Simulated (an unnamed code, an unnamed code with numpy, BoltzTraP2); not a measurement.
# Carriers in KLuO2 (invented, CuAu-ordered zincblende type), part 3 of 3

Wanted: the gap, valleys, effective masses and constant-relaxation-time transport of KLuO2 (invented, CuAu-ordered zincblende type).

unnamed code; DFT LDA, scalar-relativistic, plane waves, PAW.

So far, gap on the ground-state mesh (eV): step 2 (a first look on a coarse mesh) 1.36; step 3 (rough relaxation) 2.78; step 4 (relaxation) 2.78; step 5 (tight relaxation) 2.78; step 7 (curvature at the band edges) 2.78.

## (8) Boltzmann transport at constant relaxation time

The bands are interpolated by star functions and summed on a fine mesh. With rigid bands and one relaxation time τ, the Seebeck coefficient is free of τ and the conductivities scale with it.

This step: DFT LDA, scalar-relativistic, plane waves, PAW (unnamed code with numpy post-processing).

This step gave:

| Item | Value |
| --- | --- |
| hole density-of-states mass at 300 K | 7.99 m_e, all valleys |
| electron density-of-states mass at 300 K | 0.456 m_e, all valleys; rough where light |
| gap used | 2.775 eV |

Rigid bands, constant relaxation time; rows that the mesh does not resolve are left out; y agrees with x. Transport, by row, the first 40 of 48 rows:

```csv
T (K),"doping (cm^-3, + holes)",mu - E_VBM (eV),S x (uV/K),S z (uV/K),sigma/tau x (1/(Ω m s)),sigma/tau z (1/(Ω m s)),kappa_e/tau x (W/(m K s)),kappa_e/tau z (W/(m K s)),S² sigma/tau x (W/(m K² s)),S² sigma/tau z (W/(m K² s)),"R_H, B along z (cm³/C)",Lorenz number (1e-8 V²/K²),conductivity mass (m_e),minority/majority carriers,mean S with tau ~ 1/DOS (uV/K)
300,-1.00e21,3.476,-15.2,-13.4,5.10e19,4.18e19,3.71e14,3.06e14,1.18e10,7.49e9,-0.00623,2.43,0.588,2.30e-59,-5.1
300,-3.00e20,3.108,-31.8,-33.8,1.74e19,1.46e19,1.25e14,1.04e14,1.76e10,1.66e10,-0.0208,2.39,0.513,1.10e-52,-19.3
300,-1.00e20,2.938,-64.5,-65.7,6.16e18,4.90e18,4.20e13,3.39e13,2.56e10,2.11e10,-0.0625,2.28,0.491,2.50e-49,-42.7
300,-3.00e19,2.843,-126.3,-125.2,1.90e18,1.52e18,1.19e13,9.57e12,3.03e10,2.38e10,-0.208,2.09,0.476,3.30e-47,-89.3
300,-1.00e19,2.793,-204,-201.8,6.41e17,5.19e17,3.75e12,3.04e12,2.67e10,2.11e10,-0.624,1.95,0.469,6.80e-46,-158.1
300,-3.00e18,2.754,-300.7,-298.4,1.93e17,1.57e17,1.10e12,8.88e11,1.75e10,1.40e10,-2.08,1.89,0.466,1.00e-44,-250.8
300,-1.00e18,2.724,-393.3,-390.9,6.45e16,5.26e16,3.63e11,2.93e11,9.98e9,8.03e9,-6.24,1.87,0.466,1.00e-43,-342
300,-1.00e17,2.663,-590.7,-588.3,6.46e15,5.26e15,3.62e10,2.92e10,2.25e9,1.82e9,-62.4,1.86,0.465,1.00e-41,-538.9
300,1.00e17,0.2234,978.9,964.5,7.86e14,7.93e14,4.29e9,3.78e9,7.54e8,7.38e8,56.8,1.74,3.57,1.00e-41,909.1
300,1.00e18,0.1639,780.5,766.1,7.86e15,7.93e15,4.29e10,3.78e10,4.79e9,4.65e9,5.68,1.74,3.57,1.00e-43,710.7
300,3.00e18,0.1355,685.9,671.5,2.36e16,2.38e16,1.29e11,1.13e11,1.11e10,1.07e10,1.89,1.74,3.57,1.20e-44,616.1
300,1.00e19,0.1043,582.2,567.8,7.86e16,7.92e16,4.29e11,3.78e11,2.67e10,2.55e10,0.568,1.74,3.58,1.00e-45,512.5
300,3.00e19,0.0756,487.8,473.5,2.36e17,2.37e17,1.29e12,1.13e12,5.61e10,5.32e10,0.189,1.74,3.58,1.10e-46,418.4
300,1.00e20,0.0437,385.1,371,7.84e17,7.85e17,4.30e12,3.75e12,1.16e11,1.08e11,0.0567,1.75,3.59,1.00e-47,316.5
300,3.00e20,0.0129,293.1,279.6,2.33e18,2.31e18,1.29e13,1.11e13,2.00e11,1.81e11,0.0188,1.76,3.63,1.00e-48,226.7
300,1.00e21,-0.0259,198.1,185,7.57e18,7.32e18,4.31e13,3.51e13,2.97e11,2.51e11,0.00558,1.8,3.76,6.80e-50,137
600,-1.00e21,3.472,-30.1,-28,5.07e19,4.17e19,7.29e14,6.06e14,4.60e10,3.27e10,-0.00623,2.4,0.591,1.40e-29,-11.5
600,-3.00e20,3.102,-62.6,-65.1,1.73e19,1.45e19,2.35e14,1.95e14,6.77e10,6.14e10,-0.0208,2.26,0.517,6.10e-26,-38.9
600,-1.00e20,2.924,-117.7,-120.4,6.07e18,4.90e18,7.58e13,6.25e13,8.41e10,7.10e10,-0.0625,2.09,0.496,5.70e-24,-83.5
600,-3.00e19,2.813,-201.5,-202.5,1.86e18,1.50e18,2.16e13,1.79e13,7.56e10,6.13e10,-0.208,1.95,0.486,1.60e-22,-157.5
600,-1.00e19,2.741,-289.4,-289.6,6.26e17,5.03e17,7.05e12,5.82e12,5.24e10,4.22e10,-0.625,1.89,0.482,2.00e-21,-241
600,-3.00e18,2.673,-390.6,-390.6,1.88e17,1.52e17,2.10e12,1.73e12,2.87e10,2.31e10,-2.08,1.87,0.48,2.40e-20,-340.4
600,-1.00e18,2.615,-484.5,-484.5,6.28e16,5.06e16,6.97e11,5.75e11,1.47e10,1.19e10,-6.25,1.86,0.48,2.30e-19,-433.8
600,-1.00e17,2.495,-682.6,-682.5,6.28e15,5.06e15,6.96e10,5.74e10,2.93e9,2.36e9,-62.5,1.86,0.48,2.30e-17,-631.7
600,1.00e17,0.5143,1073,1039,6.56e14,5.49e14,6.09e9,3.17e9,7.55e8,5.92e8,55.5,1.38,4.55,2.30e-17,1007
600,1.00e18,0.3953,874.6,840.1,6.56e15,5.49e15,6.09e10,3.17e10,5.01e9,3.87e9,5.55,1.38,4.55,2.30e-19,808.5
600,3.00e18,0.3385,779.9,745.5,1.97e16,1.65e16,1.83e11,9.51e10,1.20e10,9.15e9,1.85,1.38,4.55,2.60e-20,713.9
600,1.00e19,0.2762,676.2,641.7,6.55e16,5.48e16,6.09e11,3.17e11,3.00e10,2.26e10,0.555,1.38,4.55,2.30e-21,610.2
600,3.00e19,0.2192,581.6,547.1,1.96e17,1.64e17,1.83e12,9.50e11,6.65e10,4.92e10,0.185,1.38,4.55,2.50e-22,515.6
600,1.00e20,0.1565,478.1,443.5,6.54e17,5.46e17,6.08e12,3.16e12,1.49e11,1.07e11,0.0555,1.38,4.56,2.30e-23,412.4
600,3.00e20,0.0984,384.3,349.3,1.95e18,1.62e18,1.82e13,9.38e12,2.88e11,1.97e11,0.0184,1.38,4.59,2.50e-24,319.1
600,1.00e21,0.0316,283.3,246.8,6.39e18,5.18e18,6.00e13,3.03e13,5.13e11,3.16e11,0.0055,1.39,4.7,2.00e-25,219.9
900,-1.00e21,3.465,-44.8,-43.6,5.04e19,4.15e19,1.06e15,8.96e14,1.01e11,7.91e10,-0.00624,2.35,0.594,1.70e-19,-18.9
900,-3.00e20,3.091,-90.8,-92.7,1.71e19,1.43e19,3.31e14,2.73e14,1.41e11,1.23e11,-0.0208,2.14,0.523,7.10e-17,-58.4
900,-1.00e20,2.901,-158.5,-161.7,5.96e18,4.87e18,1.06e14,8.77e13,1.50e11,1.27e11,-0.0625,1.98,0.503,2.50e-15,-118.1
900,-3.00e19,2.767,-250.4,-252.9,1.82e18,1.48e18,3.08e13,2.56e13,1.14e11,9.44e10,-0.208,1.89,0.495,4.60e-14,-203.8
900,-1.00e19,2.669,-341.3,-343.4,6.11e17,4.94e17,1.02e13,8.43e12,7.12e10,5.83e10,-0.625,1.86,0.492,4.90e-13,-292.3
900,-3.00e18,2.572,-443.7,-445.7,1.84e17,1.49e17,3.03e12,2.52e12,3.62e10,2.95e10,-2.08,1.85,0.491,5.70e-12,-393.7
900,-1.00e18,2.485,-537.9,-539.9,6.13e16,4.96e16,1.01e12,8.38e11,1.77e10,1.45e10,-6.25,1.84,0.491,5.20e-11,-487.7
900,-1.00e17,2.306,-736.2,-738.1,6.13e15,4.96e15,1.01e11,8.38e10,3.32e9,2.70e9,-62.5,1.84,0.491,5.30e-9,-685.9
```

Mean of the diagonal. Table of Seebeck coefficient by p-type doping:

```csv
p-type doping (cm^-3),300 K (μV/K),600 K (μV/K),900 K (μV/K)
1.0e17,974,1062,1102
1.0e18,776,863,904
3.0e18,681,768,809
1.0e19,577,665,705
3.0e19,483,570,610
1.0e20,380,467,507
3.0e20,289,373,412
1.0e21,194,271,309
```

The density of states has structure finer than the step of the table below, so its rows give means over 0.2 eV, whole bins alone (the curve runs from -1.5 to 4.26 eV). Peaks (eV: height): -1.40: 48.1, -1.16: 15.5, -1.04: 19.6, -0.88: 21.1, -0.20: 13.7.

Table of density of states by energy, zero at the valence-band maximum; means over each step:

energy (eV), density of states (states/eV/cell) and a bar:
```
     -1.4       23.6 ##############################
     -1.2        9.7 ############
     -1.0       14.5 ##################
     -0.8        6.4 ########
     -0.6        2.4 ###
     -0.4        8.0 ##########
     -0.2       10.2 #############
      0.0        1.5 ##
      0.2        0.0 
      0.4        0.0 
      0.6        0.0 
      0.8        0.0 
      1.0        0.0 
      1.2        0.0 
      1.4        0.0 
      1.6        0.0 
      1.8        0.0 
      2.0        0.0 
      2.2        0.0 
      2.4        0.0 
      2.6        0.0 
      2.8        0.0 
      3.0        0.1 
      3.2        0.1 
      3.4        0.2 
      3.6        0.2 
      3.8        0.2 
      4.0        0.3
```

Settings: bands on 16×16×10 points, 1712 star functions (5 a point), sums on 96×96×55; no shift of the gap.

The thermal density-of-states mass of electrons, 0.46 mₑ, agrees with 0.46 mₑ from the curvature and the valley count.

## (9) The same bands in BoltzTraP2

BoltzTraP2 reads the same dense bands, as an independent check.

This step: DFT LDA, scalar-relativistic, plane waves, PAW; rigid bands, constant relaxation time (BoltzTraP2 26.3.1).

Command:

```sh
btp2 -vv -n 2 interpolate -m 3 -e -0.12 -E 0.12 boltztrap.boltztrap
btp2 -vv -n 2 integrate interpolation.bt2 200:900:200
```

Numbers of over 12 decimals in the logs are rounded to 6 here.

The log of the run:

```text
[... loader messages cut ...]
INFO    │ successfully loaded a VASP calculation
INFO    │ Fermi energy: 0.288314
INFO    │ Number of independent second-order linear response tensors: 2
INFO    │ Nvalence (before BANDANA) = 46.0
INFO    │ BANDANA output
INFO    │ 11 0.145195 0.168621 True
INFO    │ 12 0.161816 0.175130 True
INFO    │ 13 0.162987 0.177283 True
INFO    │ 14 0.176276 0.183142 True
INFO    │ 15 0.178322 0.185365 True
INFO    │ 16 0.185314 0.187499 True
INFO    │ 17 0.186323 0.192707 True
INFO    │ 18 0.190372 0.204169 True
INFO    │ 19 0.196715 0.210025 True
INFO    │ 20 0.200759 0.230164 True
INFO    │ 21 0.211389 0.237100 True
INFO    │ 22 0.223884 0.237320 True
INFO    │ 23 0.339308 0.439677 True
INFO    │ 24 0.398902 0.458989 True
INFO    │ Nvalence (after BANDANA chops off low and high lying bands) = 24.0
INFO    │ there are 270 irreducible k points in the input
INFO    │ 810 irreducible k points have been requested
INFO    │ 16 unique rotations
INFO    │ 12960 total k points in the sphere
INFO    │ 1000 irreducible k points have been generated
INFO    │ the interpolation took 0.157 s
INFO    │ about to save the results to <dir>
INFO    │ saving the results took 0.0777 s
INFO    │ successfully loaded a BT2 calculation
INFO    │ Fermi energy: 0.288314
INFO    │ sucessfully loaded interpolation.bt2
INFO    │ rebuilding the bands took 0.608 s
INFO    │ computing the DOS took 0.222 s
INFO    │ smoothing the DOS took 0.000753 s
INFO    │ Temperatures: [200. 400. 600. 800.]
INFO    │ Fermi level from DFT: 0.288314
INFO    │ Refined Fermi level: 0.288320
INFO    │ Intrinsic chemical potential for each T: [0.28831995 0.28831995 0.28831995 0.28831995]
INFO    │ Chemical potentials: [0.16856246 0.16887886 0.16919526 0.16951166 0.16982806 0.17014446
INFO    │  ...
INFO    │ computing the FD moments took 0.302 s
INFO    │ trace output file: interpolation.trace
INFO    │ conductivity/seebeck output file: interpolation.condtens
INFO    │ Hall coefficient output file: interpolation.halltens
INFO    │ JSON output file: interpolation.btj
```

It took 7.3 s on 2 threads of AMD EPYC 9R45, shared host; peak memory 0.6 GiB; 6 s of CPU time.

Resolved: 1.6 or more steps of the interpolation mesh to the thermal or Fermi wavevector, and some 400 points in the thermal shell; interpolated between the rows of .condtens and .halltens to the stated doping; y agrees with x. Transport, by row, the first 40 of 48 rows:

```csv
T (K),"doping (cm^-3, + holes)",mu - E_VBM (eV),S x (uV/K),S z (uV/K),sigma/tau x (1/(Ω m s)),sigma/tau z (1/(Ω m s)),kappa_e/tau x (W/(m K s)),kappa_e/tau z (W/(m K s)),"R_H xyz, B along z (cm³/C)",resolved by the mesh
200,-1.00e21,3.478,-16.4,14.8,4.31e19,3.44e19,2.75e14,2.26e14,-0.00727,no
200,-3.00e20,3.111,-42.4,-25,1.68e19,1.47e19,8.81e13,7.29e13,-0.0216,no
200,-1.00e20,2.939,-54.9,-51,5.35e18,5.40e18,3.21e13,1.94e13,-0.0718,no
200,-3.00e19,2.849,-107.4,-94.3,1.82e18,1.53e18,9.08e12,6.73e12,-0.219,no
200,-1.00e19,2.804,-148,-161.5,6.68e17,5.10e17,2.75e12,2.00e12,-0.603,no
200,-1.00e18,2.752,-336,-348.9,6.96e16,4.98e16,2.41e11,1.83e11,-5.84,no
200,1.00e18,0.0961,720.3,711.7,8.47e15,8.74e15,3.18e10,3.20e10,5.78,yes
200,1.00e19,0.0562,522.3,513.7,8.46e16,8.72e16,3.20e11,3.21e11,0.578,yes
200,3.00e19,0.037,428.3,419.9,2.54e17,2.61e17,9.60e11,9.61e11,0.192,yes
200,1.00e20,0.0151,326.8,318.8,8.42e17,8.61e17,3.20e12,3.19e12,0.0574,yes
200,3.00e20,-0.0071,237.6,231,2.50e18,2.52e18,9.63e12,9.44e12,0.0189,yes
200,1.00e21,-0.0379,149.2,144,8.04e18,7.93e18,3.27e13,3.09e13,0.00562,yes
400,-1.00e21,3.476,-27.1,-18.9,4.90e19,4.05e19,5.10e14,4.33e14,-0.00644,no
400,-3.00e20,3.107,-49,-39.8,1.75e19,1.46e19,1.63e14,1.38e14,-0.0207,no
400,-1.00e20,2.934,-84.5,-83.6,6.00e18,4.93e18,5.49e13,4.36e13,-0.0638,no
400,-3.00e19,2.835,-156.1,-156.9,1.91e18,1.51e18,1.49e13,1.22e13,-0.206,no
400,-1.00e19,2.779,-237.4,-240.8,6.44e17,5.05e17,4.96e12,3.86e12,-0.616,no
400,-1.00e18,2.691,-428.6,-434.4,6.54e16,5.04e16,4.88e11,3.73e11,-6.1,no
400,1.00e18,0.2374,819.4,800.9,7.43e15,7.00e15,5.21e10,3.68e10,5.61,yes
400,1.00e19,0.1579,621.3,602.6,7.43e16,6.99e16,5.24e11,3.68e11,0.561,yes
400,3.00e19,0.1199,526.8,508.1,2.23e17,2.10e17,1.57e12,1.10e12,0.187,yes
400,1.00e20,0.0777,423.7,404.9,7.41e17,6.95e17,5.24e12,3.66e12,0.056,yes
400,3.00e20,0.038,330.9,311.7,2.21e18,2.06e18,1.57e13,1.08e13,0.0186,yes
400,1.00e21,-0.0098,233.1,212.2,7.17e18,6.56e18,5.20e13,3.47e13,0.00553,yes
600,-1.00e21,3.472,-32.9,-28.7,5.01e19,4.16e19,7.39e14,6.13e14,-0.0063,yes
600,-3.00e20,3.102,-64.8,-63.9,1.74e19,1.45e19,2.33e14,1.98e14,-0.0207,no
600,-1.00e20,2.924,-117.6,-120.1,6.03e18,4.90e18,7.64e13,6.27e13,-0.0629,no
600,-3.00e19,2.813,-200.3,-203.4,1.87e18,1.49e18,2.17e13,1.76e13,-0.207,yes
600,-1.00e19,2.741,-288.1,-291.6,6.31e17,5.00e17,7.09e12,5.71e12,-0.62,yes
600,-1.00e18,2.615,-482.9,-487.1,6.35e16,5.01e16,7.02e11,5.61e11,-6.18,yes
600,1.00e18,0.3953,873.9,840.5,6.57e15,5.47e15,6.09e10,3.15e10,5.55,yes
600,1.00e19,0.2762,675.7,642.1,6.57e16,5.47e16,6.13e11,3.16e11,0.554,yes
600,3.00e19,0.2193,581.1,547.5,1.97e17,1.64e17,1.84e12,9.46e11,0.185,yes
600,1.00e20,0.1565,477.6,443.9,6.55e17,5.44e17,6.12e12,3.14e12,0.0554,yes
600,3.00e20,0.0984,383.8,349.6,1.96e18,1.61e18,1.83e13,9.34e12,0.0184,yes
600,1.00e21,0.0316,282.9,247.1,6.40e18,5.18e18,6.03e13,3.02e13,0.00549,yes
800,-1.00e21,3.468,-41.1,-38.6,5.02e19,4.16e19,9.57e14,8.02e14,-0.00627,yes
800,-3.00e20,3.095,-82.5,-83.8,1.72e19,1.44e19,2.98e14,2.49e14,-0.0207,no
800,-1.00e20,2.909,-146.1,-149.2,5.98e18,4.88e18,9.70e13,7.96e13,-0.0627,no
800,-3.00e19,2.783,-235.2,-238.7,1.84e18,1.48e18,2.80e13,2.29e13,-0.208,yes
```

Where its mesh resolves the carriers it lies within 3 µV/K of the own sums, in the mean over directions.

## (10) Results

| Item | Value |
| --- | --- |
| gap | 2.775 eV, indirect |
| valence-band maximum | M |
| conduction-band minimum | Γ |
| electron masses (mₑ) | 0.427, 0.427, 0.525 |
| hole masses (mₑ) | 1.36, 5.68, 5.68 |
| Seebeck coefficient at 300 K, n-type 1e19 cm⁻³ (x, y, z) | -204, -204, -202 µV/K |
| Seebeck coefficient at 300 K, p-type 1e19 cm⁻³ (x, y, z) | 582, 582, 568 µV/K |

What this shows: KLuO2 (invented, CuAu-ordered zincblende type) has an indirect gap of 2.78 eV at this level, from M to Γ, with conductivity masses of 0.46 mₑ (from the curvature) for electrons and 2.8 mₑ for holes. At 1e20 cm⁻³ and 300 K the power factor over τ is larger for holes, by a factor of 4.7; equal relaxation times are assumed, which favours heavy bands. BoltzTraP2 and the finer own interpolation differ by 0 µV/K in the median over 10 shared points, 2 at most. Between 1e17 and 1e18 cm⁻³ the Seebeck coefficient of holes falls by 198 µV/K, the (k/e) ln 10 = 198 µV/K a decade of a non-degenerate gas. Semilocal functionals usually give gaps that are too small, and light masses that are too light along with them. Spin–orbit coupling is left out, which can shift and split bands of the heavier elements. The structure was built on a prototype and is not known to exist; its stability against other structures was not tested. Heavy hole masses rest on level differences of a few meV, which the changing plane-wave count disturbs at this cutoff; they can be off by a quarter.

[Launcher and loader lines and one remark on files are left out of these logs.]

[Logs are printed without paths, hosts, clocks, repeated set-up lines and the standing remarks that a program may print on its own settings, such as how far it seeks lower states.]

[Hosts, paths, dates, database ids (printed as entryN), source tags and the programs' standing remarks are cut or masked in the printed files.]
